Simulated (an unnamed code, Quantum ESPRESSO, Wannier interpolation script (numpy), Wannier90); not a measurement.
# free-standing square Re monolayer, spacing 3.069 A: anomalous Hall and Nernst conductivities from Wannier functions, part 3 of 3

Wanted: a Wannier model of free-standing square Re monolayer, spacing 3.069 A with spin–orbit coupling, checked against the run, and its Hall response.

Quantum ESPRESSO and Wannier90; PBEsol, plane waves, spinors with spin–orbit coupling; Wannier interpolation.

So far. Step 2 (Self-consistent run): The run ends ferromagnetic, in the typed pattern.

### Step 9. Berry-phase sums

Level of this step: Wannier interpolation of PBEsol plane-wave DFT on spinors with spin-orbit coupling, PseudoDojo norm-conserving fully relativistic potentials; rigid bands, intrinsic parts; majority spin along the axis (Wannier interpolation script (numpy)).

The Berry curvature peaks sharply where spin–orbit coupling splits states near the Fermi energy, so the sum is repeated on finer meshes, and a temperature smooths the occupation step.

A script takes Wannier90's subspace and gauge as they are, with no iterations of its own, and reads the exact spin matrices. Pairs of states closer than 0.02 eV are damped in the spin and orbital sums (the key broadening serves the optics alone). Meshes are rounded to multiples of the Wannier mesh, and the results are averaged over the point group, which imposes its zeros and equalities. The key l_leaves_out drops the listed p shells from the orbital operator. The cell holds 14.0 Å along the normal, vacuum included. Logs give S/cm of that cell; tables and results give the sheet's conductance, and components with a current or field along the normal have no meaning. The axis is that of the majority spin, which the programs print as a positive magnetization.

Contents of berry.in:

```
seed = w
model = wannier90
reduce_mesh = true
fermi_energy = -1.65978
temperature = 200
threads = 2
electrons = 7
moments = 0.000 -0.000 1.443
meshes = 55 55 1  115 115 1  170 170 1
outer_window = -6.85 23.99
frozen_window = -6.85 1.34
l_leaves_out = 2  # p shells of the metals
broadening = 0.1
plane = -0.5 -0.5 -0.0  1 0 0  0 1 0
plane_points = 61
node_window = 0.2
node_mesh = 14
```

Launch:

```
$ python berry.py berry.in
```

The program printed:

```text
Wannier interpolation of Berry-phase quantities

 bands 81, functions 18, k-points 25 (5 5 1), neighbours 6
 states in the outer window: 76 to 80; frozen: 12 to 14
 subspace: Omega_I = 20.3403 A^2 [...]; least singular value of the projections 1.51e-01; [...]; share on the trial orbitals 0.9830
 total spread 25.4802 A^2
   n      centre (A)                     spread (A^2)
   1   -0.0407   -0.1392    7.8994     1.5952
   2   -0.0862   -0.2116    7.8090     1.4742
   3   -0.1081   -0.1156    5.9736     1.6221
   4    0.1995   -0.4096    6.2964     1.4542
   5    0.5109   -0.5147    7.1213     1.4801
   6   -0.4792   -0.4850    7.0351     1.4238
[...]
sums are averaged over 16 operations of the point group (8 with time reversal)
 Fermi level of the model for 7 electrons at 200 K: -1.6707 eV (-11 meV from the typed one)
 model ready after 1 s

 anomalous Hall conductivity at the Fermi level (S/cm)
   mesh            T = 0: yz          zx          xy    |  T: yz          zx          xy       seconds   points summed
   55   55    1          0.0         0.0      -879.3  |         0.0         0.0      -876.5       1.0      3025
  115  115    1          0.0         0.0      -878.8  |         0.0         0.0      -876.9       0.7      1950
  170  170    1          0.0         0.0      -879.6  |         0.0         0.0      -877.0       1.4      4275
 mesh 55 55 1: spin Hall z:xy x:yz y:zx     312.6      18.4      33.5; orbital     786.3    -277.2     -27.3; Nernst   0.000   0.000   0.499
 mesh 115 115 1: spin Hall z:xy x:yz y:zx     312.5      18.4      33.6; orbital     785.9    -277.0     -27.1; Nernst   0.000   0.000   0.524
 mesh 170 170 1: spin Hall z:xy x:yz y:zx     312.2      18.4      33.5; orbital     786.1    -277.0     -27.2; Nernst   0.000   0.000   0.522
 largest part removed by the averaging on the shifted mesh 55 55 1 (noise of model and mesh): ahc 0, shc 3, ohc 3

 at the Fermi level, T = 200 K: states below 7.000, density of states 2.144 /eV a cell
 anomalous Nernst conductivity yz zx xy (A/(m K)):     0.000     0.000     0.522
 plasma energies xx yy zz (eV):    3.103    3.103    0.000
 spin moment of the model (muB):    0.000    0.000    1.729
 orbital moment about the atoms (muB):   0.0000   0.0000   0.0280
 spin Hall conductivity ((hbar/e) S/cm); rows current, columns field
   x         0.0        0.0        0.0
             0.0        0.0       18.4
             0.0      -33.5        0.0
   y         0.0        0.0      -18.4
             0.0        0.0        0.0
            33.5        0.0        0.0
   z         0.0      312.2        0.0
          -312.2        0.0        0.0
             0.0        0.0        0.0
 orbital (atom-centred) Hall conductivity ((hbar/e) S/cm); rows current, columns field
   x         0.0        0.0        0.0
             0.0        0.0     -277.0
             0.0       27.2        0.0
   y         0.0        0.0      277.0
             0.0        0.0        0.0
           -27.2        0.0        0.0
   z         0.0      786.1        0.0
          -786.1        0.0        0.0
             0.0        0.0        0.0
[...]
curvature map on 61 x 61 points: largest |Omega| x y z (A^2)        0.1        0.1      194.1

 touching points of neighbouring bands within 0.2 eV: 2 found (0 s; the search isn't exhaustive)
    k (fractional)              lower band  E-EF (eV)  Chern number
  -0.2117   0.0938   0.0000        7       0.072 line or unresolved
   0.0237  -0.1895   0.0000        7       0.199 line or unresolved

 done after 5 s
```

Run time: 5.5 s. Hardware: 2 threads of Arm Neoverse V1, shared host; peak memory 0.13 GiB; 8.7 s of CPU time.

The model follows the run's bands within 1.5 eV of the Fermi energy to 13 meV r.m.s. and 66 meV at worst, inside the 50 and 400 meV that were set as limits.

On the meshes from coarse to fine the Hall conductance at 200 K reads -3.168, -3.169 and -3.169 e²/h. The last step changes it by under 1 %, so at the Fermi energy the sum has settled for this model.

On the meshes from coarse to fine the spin Hall component z:xy at 200 K reads 1.130, 1.129 and 1.128 (hbar/e) e²/h. The last step changes it by under 1 %, so at the Fermi energy the sum has settled for this model.

T = 200 K, mesh [170, 170, 1]. Table of anomalous Hall conductivity, xy by shift of the Fermi energy, zero at the neutral filling:

| shift of the Fermi energy (eV) | anomalous Hall conductivity, xy (e²/h) |
| --- | --- |
| -1.50 | 1.44 |
| -1.40 | 1.44 |
| -1.30 | 0.81 |
| -1.20 | 0.859 |
| -1.10 | 1.83 |
| -1.00 | 0.43 |
| -0.90 | -1.49 |
| -0.80 | -2.34 |
| -0.65 | -1.38 |
| -0.55 | -0.169 |
| -0.45 | -0.619 |
| -0.35 | -0.718 |
| -0.25 | -1.42 |
| -0.15 | -2.04 |
| -0.05 | -2.89 |
| 0.00 | -3.17 |
| 0.05 | -3.31 |
| 0.15 | -3.09 |
| 0.25 | -2.36 |
| 0.35 | -1.57 |
| 0.45 | -1.17 |
| 0.55 | -0.823 |
| 0.65 | -0.622 |
| 0.80 | 0.573 |
| 0.90 | -0.365 |
| 1.00 | 0.089 |
| 1.10 | -0.169 |
| 1.20 | -0.778 |
| 1.30 | -0.282 |
| 1.40 | 0.016 |
| 1.50 | 0.18 |

T = 200 K, mesh [170, 170, 1]. Table of spin Hall conductivity, z:xy by shift of the Fermi energy, zero at the neutral filling:

shift of the Fermi energy (eV), spin Hall conductivity, z:xy ((hbar/e) e²/h) and a bar from the least value:
```
    -1.50      -1.43 ######
    -1.35      -1.43 ######
    -1.20      -1.75 ###
    -1.05      -2.16 
    -0.95      -1.36 #######
    -0.80      -0.41 ##############
    -0.65       0.33 #####################
    -0.50       0.69 ########################
    -0.35       0.56 ######################
    -0.20       0.34 #####################
    -0.05       0.93 ##########################
     0.00       1.13 ###########################
     0.05       1.27 ############################
     0.20       1.42 ##############################
     0.35       1.46 ##############################
     0.50       0.72 ########################
     0.65       0.55 ######################
     0.80       0.96 ##########################
     0.95       0.27 ####################
     1.05       0.33 #####################
     1.20       0.15 ###################
     1.35       0.41 #####################
     1.50       0.53 ######################
```

Sign(Ω) log10(1 + |Ω|/Å²), Ω along z of the filled states over k along [1.0, 0.0, 0.0] and k along [0.0, 1.0, 0.0].

Ten even steps from '0' (-0.79) to '9' (1.84), each cell a mean:
```
333335433320256651023334533333
333346433321168861123335643333
333457544432169961234445754333
344678655554445544455556876443
556675067665433334566760576655
334445666554333333455666554333
333446762234444444432267644333
222346653445555555544356643222
001245444456666666654444542100
333344333456666666654333443333
678964333456655556654333469876
678964333456655556654333469876
333344333456666666654333443333
001245444456666666654444542100
222346653445555555544356643222
333446762234444444432267644333
334455666554333333455666554433
556675067665433334566760576655
345678655554445543455556876543
333457543432169961234445754333
333346433321168861123335643333
333335433320256651023334533333
```
Columns: k along [1.0, 0.0, 0.0] from -0.5 to 0.5; rows upwards: k along [0.0, 1.0, 0.0] from -0.5 to 0.5.

### Step 10. Size in conductance quanta

The log gives -877.0 S/cm for a cell 14.00 Å high. A sheet's conductance is that value times the height: -877.0 S/cm × 14.00×10⁻⁸ cm = -12.277×10⁻⁵ S. One quantum is e²/h = 3.874×10⁻⁵ S, so the sheet carries -3.169 e²/h, whatever the vacuum.

### Step 11. Outcome

| Property | Result |
| --- | --- |
| state | ferromagnetic |
| anomalous Hall conductivity at 200 K, σ_xy | -3.169 e²/h |
| anomalous Nernst conductivity at 200 K | 0.73 nA/K, in doubt |
| spin Hall conductivity z:xy (spin:current,field) at 200 K | 1.128 (hbar/e) e²/h |
| Wannier functions | 18, miss along the path 13 meV r.m.s. near the Fermi energy |

**Reading.** At 200 K the intrinsic Hall conductivity of the sheet is -3.17 e²/h. The spin Hall conductivity z:xy is 1.13 (hbar/e) e²/h. In doubt: the Nernst value (not checked against a second model). A shift of the Fermi energy by ±0.1 eV moves the largest component between -3.31 and -2.48 e²/h. The curvature on the map reaches about 194 Å². In the results only the spin Hall component with the spin along the moments is given; where spin–orbit splittings are small, it also hangs on the damping of close pairs (0.02 eV here). Only the intrinsic part is computed; wherever there are carriers, scattering adds side-jump and skew parts of either sign. The typed magnetic state was kept; it was not shown to be the lowest, and a real sample may order otherwise. The atoms were not relaxed.

[Logs and program files are shortened in this print: banners, set-up blocks, solver, clock and traceback lines can be left out without a mark of their own.]

[Logs are printed without paths, hosts, clocks, repeated set-up lines and the standing remarks that a program may print on its own settings, such as how far it seeks lower states.]

[Hosts, paths, dates, database ids (printed as entryN), source tags and the programs' standing remarks are cut or masked in the printed files.]

[Where a cell is said to come from a database of computed structures, the database is the Materials Project.]

[Lattice constants of own cells that a recipe calls measured were typed without a cited source.]

[This study's Quantum ESPRESSO runs used version 7.5.]
